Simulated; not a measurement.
# The stack of 2H-MoS2 under 2H-WS2, shifted by a third of the diagonal between two gates, part 4 of 4

How does the stack of 2H-MoS2 under 2H-WS2, shifted by a third of the diagonal take up charge from its gate?

Plane-wave DFT, LDA, built-in PAW (the session's first sound run).

So far. Step 10 (Gated layer, added electrons -6×10¹³ per cm²): Against the uncharged case this takes -2.95 V.

## 14. The same run with other settings

This step: plane-wave DFT, LDA, built-in PAW, but for the change named below.

A run with a changed input: it repeats the earlier run at 1 × 10¹³ added electrons per cm² with hamiltonian.dispersion to d4 and scf.lower_state_search to off.

input.yaml

```yaml
crystal:
  lattice:
    - [3.1254575362, 0.0, 0.0]
    - [-1.5627287681, 2.7067256248, 0.0]
    - [0.0, 0.0, 48.8324601009]
  atoms:
    - { symbol: S, position: [0.3333333333, 0.6666666667, 0.4064919105] }
    - { symbol: Mo, position: [0.0, 0.0, 0.4382598728] }
    - { symbol: S, position: [0.3333333333, 0.6666666667, 0.4700402228] }
    - { symbol: S, position: [0.6666666667, 0.3333333333, 0.529563426] }
    - { symbol: W, position: [0.3333333333, 0.6666666667, 0.5615582694] }
    - { symbol: S, position: [0.6666666667, 0.3333333333, 0.5935080895] }
  periodic: [true, true, false]
  symmetry: { detect: true }
total_charge: -0.00846
kpoints:
  mp_grid: { grid: [54, 54, 1] }
hamiltonian:
  xc: lda
  dispersion: d4
scf:
  occupations: { method: fermi_dirac, width: 0.02585 }
  convergence: { dr2_threshold: 1.0e-10 }
  lower_state_search: "off"
output:
  forces: true
  eigenvalues: true
  write_potential: true
  write_density: true
  volumetric_format: npy
external_charges:
  - { charge: 0, barrier: 10, axis: 3, height: 32.482, sigma: 0.25 }
  - { charge: 0.00423, axis: 3, height: 33.982, sigma: 0.5 }
  - { charge: 0, barrier: 10, axis: 3, height: 16.35, sigma: 0.25 }
  - { charge: 0.00423, axis: 3, height: 14.85, sigma: 0.5 }
```

Command:

```bash
dft run input.yaml --threads 4 --pin off --max-ram 12288MiB --backend cpu --events-out ev --progress --plain --runs-dir out
```

Numbers of over 12 decimals in the logs are rounded to 6 here.

The program printed:

```text
Warning: the engine holds no damping parameters fitted to this dispersion correction and functional, so the run takes those fitted to pbe (hamiltonian.dispersion, under Limitations)
[...]
Crystal: 6 atoms, lattice volume = 413.111 Å³
Basis set: ecut = 420 eV, 8035 PW (Γ)
Bands: 33, of which v1, the nominal top of the filled ones, is band 26 counted from 1 (25 counted from 0)
Symmetry: 6 space group operations
[...]
k-points: 271 of 2916 (time reversal used)
[...]
SCF iter   1: F=—  HF=-18460.749946 eV  |F-HF|=—  |Δ(HF+E_count)|=         —  Δρ=3.46e-2  dr2=6.86e0  ethr=3.10e-3  ⟨swp⟩=20.4  Hψ=85397  notcnv=0
[...]
SCF iter  18: F=-18458.902854 eV  HF=-18458.902854 eV  |F-HF|=1.16e-10  |Δ(HF+E_count)|=  1.31e-10  Δρ=8.29e-8  dr2=8.82e-11  ethr=1.00e-12  ⟨swp⟩=27.7  Hψ=88228  notcnv=0
SCF 1 converged in 18 iterations: F = -18458.902854 eV  dr2 = 8.82e-11
[...]
SCF converged after 18 iterations
Free energy (F): -18458.902854 eV
[...]
Internal energy: -18458.902032 eV  (E = F + TS)
E sigma→0 (E₀):  -18458.902443 eV
Entropy (-TS):   -0.000822 eV (-0.137 meV/atom)
Fermi energy:    -3.935931 eV
[...]
--- Forces (eV/Å), atoms and charges each counted from 1 ---
  atom   1  S      0.00000000    -0.00000000     0.14621008
  atom   2  Mo     0.00000000    -0.00000000     0.07492216
  atom   3  S      0.00000000    -0.00000000    -0.00481012
  atom   4  S      0.00000000    -0.00000000    -0.01168353
  atom   5  W     -0.00000000     0.00000000    -0.07567271
  atom   6  S     -0.00000000    -0.00000000    -0.12901307
  external charge   1     0.00000000     0.00000000     0.00429033
  external charge   2     0.00000000     0.00000000    -0.00019126
  external charge   3     0.00000000     0.00000000    -0.00431965
  external charge   4     0.00000000     0.00000000     0.00019127
  max |Σ_I F_I| component, the external charges' with the atoms': 7.65e-5 eV/Å
--- Band table (eV; the first three rows and the last of 271) ---
  k-point 0: bands = [... 22 lower, -7.1848, -7.1119, -6.0181, -5.1451, -2.8074, -2.8074, -2.5965, -2.5965, ... 3 higher]
  k-point 1: bands = [... 22 lower, -7.1804, -7.0234, -6.0181, -5.1523, -2.8152, -2.7977, -2.6041, -2.5855, ... 3 higher]
  k-point 2: bands = [... 22 lower, -7.1628, -6.9124, -6.0182, -5.1740, -2.8376, -2.7698, -2.6255, -2.5734, ... 3 higher]
  k-point 270: bands = [... 22 lower, -8.0691, -7.8618, -5.7161, -5.6459, -3.8850, -3.6513, -2.7123, -2.4236, ... 3 higher]
```

It took 2.9 min on 4 threads of Arm Neoverse V2, shared host; peak memory 2.6 GiB.

This step gave:

```
energy at zero smearing                                                             : -18458.9024 eV
potential beyond the upper barrier and gate, less the barrier, from the Fermi level : 3.861 eV
```

Force by atom:

```csv
atom,x (eV/Å),y (eV/Å),z (eV/Å),size
S1,0.000,0.000,0.146,0.146
Mo2,0.000,0.000,0.075,0.075
S3,0.000,0.000,-0.005,0.005
S4,0.000,0.000,-0.012,0.012
W5,0.000,0.000,-0.076,0.076
S6,0.000,0.000,-0.129,0.129
```

```csv
quantity,this run,earlier run,difference
"potential beyond the upper barrier and gate, less the barrier, from the Fermi level (eV)",3.861,3.861,0
```

Nothing in the table moves by 0.01 in its unit.

## 15. The same run with other settings

Another changed input: it repeats the earlier run at 1 × 10¹³ added electrons per cm² with magnetization to spin_polarized: true, scf.n_extra_bands to 16 and hamiltonian.xc from lda to pbesol.

input.yaml, the sections that differ from step 14:

```yaml
crystal:
  lattice:
    - [3.1254575362, 0.0, 0.0]
    - [-1.5627287681, 2.7067256248, 0.0]
    - [0.0, 0.0, 48.8324601009]
  atoms:
    - { symbol: S, position: [0.3333333333, 0.6666666667, 0.4064919105], spin: 1.0 }
    - { symbol: Mo, position: [0.0, 0.0, 0.4382598728], spin: -0.5 }
    - { symbol: S, position: [0.3333333333, 0.6666666667, 0.4700402228], spin: -4.0 }
    - { symbol: S, position: [0.6666666667, 0.3333333333, 0.529563426], spin: 1.0 }
    - { symbol: W, position: [0.3333333333, 0.6666666667, 0.5615582694], spin: 1.0 }
    - { symbol: S, position: [0.6666666667, 0.3333333333, 0.5935080895], spin: -2.0 }
  periodic: [true, true, false]
  symmetry: { detect: true }
hamiltonian:
  xc: pbesol
scf:
  occupations: { method: fermi_dirac, width: 0.02585 }
  convergence: { dr2_threshold: 1.0e-10 }
  n_extra_bands: 16
magnetization:
  spin_polarized: true
# total_charge, kpoints, output, external_charges: as in step 14
```

The program printed:

```text
Warning: where an SCF of this run starts from atoms to list the orders of its open shells, S (site 2, from 0) starts with -2.00 μB on its 3p shell, in the place of the -4.00 μB that the deck gives it: its open shells can hold no more by Hund's first rule. To start from spheres of the given moment, type scf.initial_density.shell_occupations: []
[...]
Crystal: 6 atoms, lattice volume = 413.111 Å³
Basis set: ecut = 420 eV, 8035 PW (Γ), exchange–correlation on 48×48×720 points (8 copies of the dense FFT grid, shifted against one another)
Bands: 43, of which v1, the nominal top of the filled ones, is band 26 counted from 1 (25 counted from 0)
Symmetry: 6 space group operations
[...]
k-points: 271 of 2916 (time reversal used)
[...]
Starting moments: Σ|m| = 9.5 μB on 6 of 6 sites
[...]
SCF iter   1: F=—  HF=-18699.607406 eV  |F-HF|=—  |Δ(HF+E_count)|=         —  Δρ=2.55e-2 (↑2.55e-2 ↓2.55e-2)  dr2=3.76e0  dr2_m=1.79e0  M=0.003 μB ∫|m|=0.365 μB  β_m=0.30  ethr=3.10e-3  ⟨swp⟩=19.8  Hψ=256634  notcnv=0  defer=1001
[...]
spin=Collinear: LDOS preconditioning applied to the charge; magnetization (m = ρ↑ − ρ↓) channel mixes plain (no charge-response kernel on spin).
SCF iter   2: F=—  HF=-18698.795312 eV  |F-HF|=—  |Δ(HF+E_count)|=   8.12e-1  Δρ=1.77e-2 (↑1.77e-2 ↓1.66e-2)  dr2=7.45e-1  dr2_m=9.11e-1  M=-0.007 μB ∫|m|=0.280 μB  β_m=0.45  ethr=3.10e-3  ⟨swp⟩=4.0  Hψ=54793  notcnv=0  defer=4840
[...]
spin=Collinear: Resta preconditioning applied to the charge; magnetization (m = ρ↑ − ρ↓) channel mixes plain (no charge-response kernel on spin).
SCF iter   3: F=—  HF=-18699.121509 eV  |F-HF|=—  |Δ(HF+E_count)|=   3.26e-1  Δρ=6.97e-3 (↑6.15e-3 ↓6.97e-3)  dr2=1.91e-1  dr2_m=1.38e-1  M=-0.004 μB ∫|m|=0.129 μB  β_m=0.54  ethr=1.43e-3  ⟨swp⟩=4.2  Hψ=53403  notcnv=0  defer=4840
[...]
SCF iter  16: F=-18699.227233 eV  HF=-18699.227233 eV  |F-HF|=5.09e-11  |Δ(HF+E_count)|=  2.04e-10  Δρ=2.03e-8 (↑2.03e-8 ↓1.85e-8)  dr2=2.08e-11  dr2_m=7.76e-13  M=-0.000 μB ∫|m|=0.000 μB  ethr=1.00e-12  ⟨swp⟩=30.2  Hψ=268491  notcnv=0
SCF 1 converged in 16 iterations: F = -18699.227233 eV  dr2 = 2.08e-11
[...]
WARN: the starting moments were not kept: the SCF closed with an absolute magnetisation of 1.2e-6 μB, where they sum to 9.5 μB in size (6 sites). That is at most 0.1 of that sum. Measured as dr2_m measures the in/out step, that magnetisation stands 1.0e-13 eV from none, at or under the dr2_threshold of 1.0e-10 eV: it is no larger than a step whose dr2_m would equal this threshold. The system may hold no moment; this  [...]
[...]
SCF converged after 16 iterations
Magnetization: -0.0000 μB (26.0042 up, 26.0042 down)
Absolute magnetization: 0.0000 μB (∫|ρ↑−ρ↓|, with the PAW one-centre terms)
[...]
Per-site moments (μB) at R_I (Å): [(1.0131677035638656e-7, 0.981604), (1.558847411697365e-8, 0.981604), (-1.0960114313686356e-7, 0.981767), (-3.015764529975006e-8, 0.984590), (1.3622467795809708e-7, 0.983996), (-1.6074270967943168e-7, 0.983996)]
Free energy (F): -18699.227233 eV
[...]
Internal energy: -18699.226409 eV  (E = F + TS)
E sigma→0 (E₀):  -18699.226821 eV
Entropy (-TS):   -0.000824 eV (-0.137 meV/atom)
Fermi energy:    -3.715351 eV
[...]
--- Forces (eV/Å), atoms and charges each counted from 1 ---
  atom   1  S      0.00000000    -0.00000000    -0.24897964
  atom   2  Mo     0.00000000    -0.00000000    -0.00543286
  atom   3  S      0.00000000    -0.00000000     0.17457598
  atom   4  S     -0.00000000     0.00000000    -0.21361670
  atom   5  W      0.00000000     0.00000000     0.00676094
  atom   6  S      0.00000000    -0.00000000     0.28672025
  external charge   1     0.00000000     0.00000000     0.00421183
  external charge   2     0.00000000     0.00000000    -0.00019126
  external charge   3     0.00000000     0.00000000    -0.00423973
  external charge   4     0.00000000     0.00000000     0.00019126
  max |Σ_I F_I| component, the external charges' with the atoms': 6.76e-8 eV/Å
--- Band table (eV; the first three rows and the last of 542) ---
  k-point 0 ↑: bands = [... 22 lower, -6.9864, -6.9167, -5.8079, -4.9481, -2.5995, -2.5995, -2.3864, -2.3864, ... 13 higher]
  k-point 1 ↑: bands = [... 22 lower, -6.9823, -6.8275, -5.8080, -4.9554, -2.6073, -2.5898, -2.3937, -2.3753, ... 13 higher]
  k-point 2 ↑: bands = [... 22 lower, -6.9656, -6.7169, -5.8085, -4.9774, -2.6293, -2.5616, -2.4145, -2.3624, ... 13 higher]
  k-point 270 ↓: bands = [... 22 lower, -7.8936, -7.6850, -5.5101, -5.4369, -3.6753, -3.4329, -2.4910, -2.1888, ... 13 higher]
```

Run time: 24 min. Hardware: 4 threads; peak memory 8.6 GiB; 1.6 h of CPU time.

This step gave:

```
energy at zero smearing                                                             : -18699.2268 eV
potential beyond the upper barrier and gate, less the barrier, from the Fermi level : 3.639 eV
```

Force by atom:

```csv
atom,x (eV/Å),y (eV/Å),z (eV/Å),size
S1,0.000,0.000,-0.249,0.249
Mo2,0.000,0.000,-0.005,0.005
S3,0.000,0.000,0.175,0.175
S4,0.000,0.000,-0.214,0.214
W5,0.000,0.000,0.007,0.007
S6,0.000,0.000,0.287,0.287
```

```csv
quantity,this run,earlier run,difference
"potential beyond the upper barrier and gate, less the barrier, from the Fermi level (eV)",3.639,3.861,-0.22
```

It moves by -0.223 eV.

## 16. Outcome

```json
{"gap with uncharged gates": "1.25 eV", "gate voltage at 6×10¹³ holes per cm²": "-2.95 V", "gate voltage at 11×10¹³ electrons per cm²": "+4.56 V", "total capacitance near 9×10¹³ electrons per cm²": "4.54 µF/cm²"}
```

What this shows: Putting 11×10¹³ electrons per cm² on the layer takes +4.56 V on the gates; how far the Fermi level moves against the bands is taken for single layers without spin and with an even electron count alone. Between the first holes and the first electrons the voltage runs over 2.34 V: the drop across the plates for that charge, plus the way of the Fermi level through the region of the 1.25 eV gap. The zero of the voltage lies where the smearing puts the uncharged Fermi level. Plates 5 Å apart on both sides would give 3.54 µF/cm² in vacuum; the computed total runs from 1.7 to 4.54 µF/cm². A value over that of the plates means that the screening charge has its centre outside the outer atoms; a low density of states works the other way. Few carriers sample few k-points, so the slopes at the lowest densities depend on the mesh and on the temperature. The gates are charged sheets behind model barriers, not atoms. Spin-orbit coupling is left out, which matters for the bands of elements this heavy.

[Logs are printed without paths, hosts, clocks, repeated set-up lines and the standing remarks that a program may print on its own settings, such as how far it seeks lower states.]

[Hosts, paths, dates, database ids (printed as entryN), source tags and the programs' standing remarks are cut or masked in the printed files.]

[Maps of the electrostatic potential energy from the program leave out the sawtooth potential of an applied field or a dipole correction, so their vacuum need not be flat; planar profiles and work functions include it.]
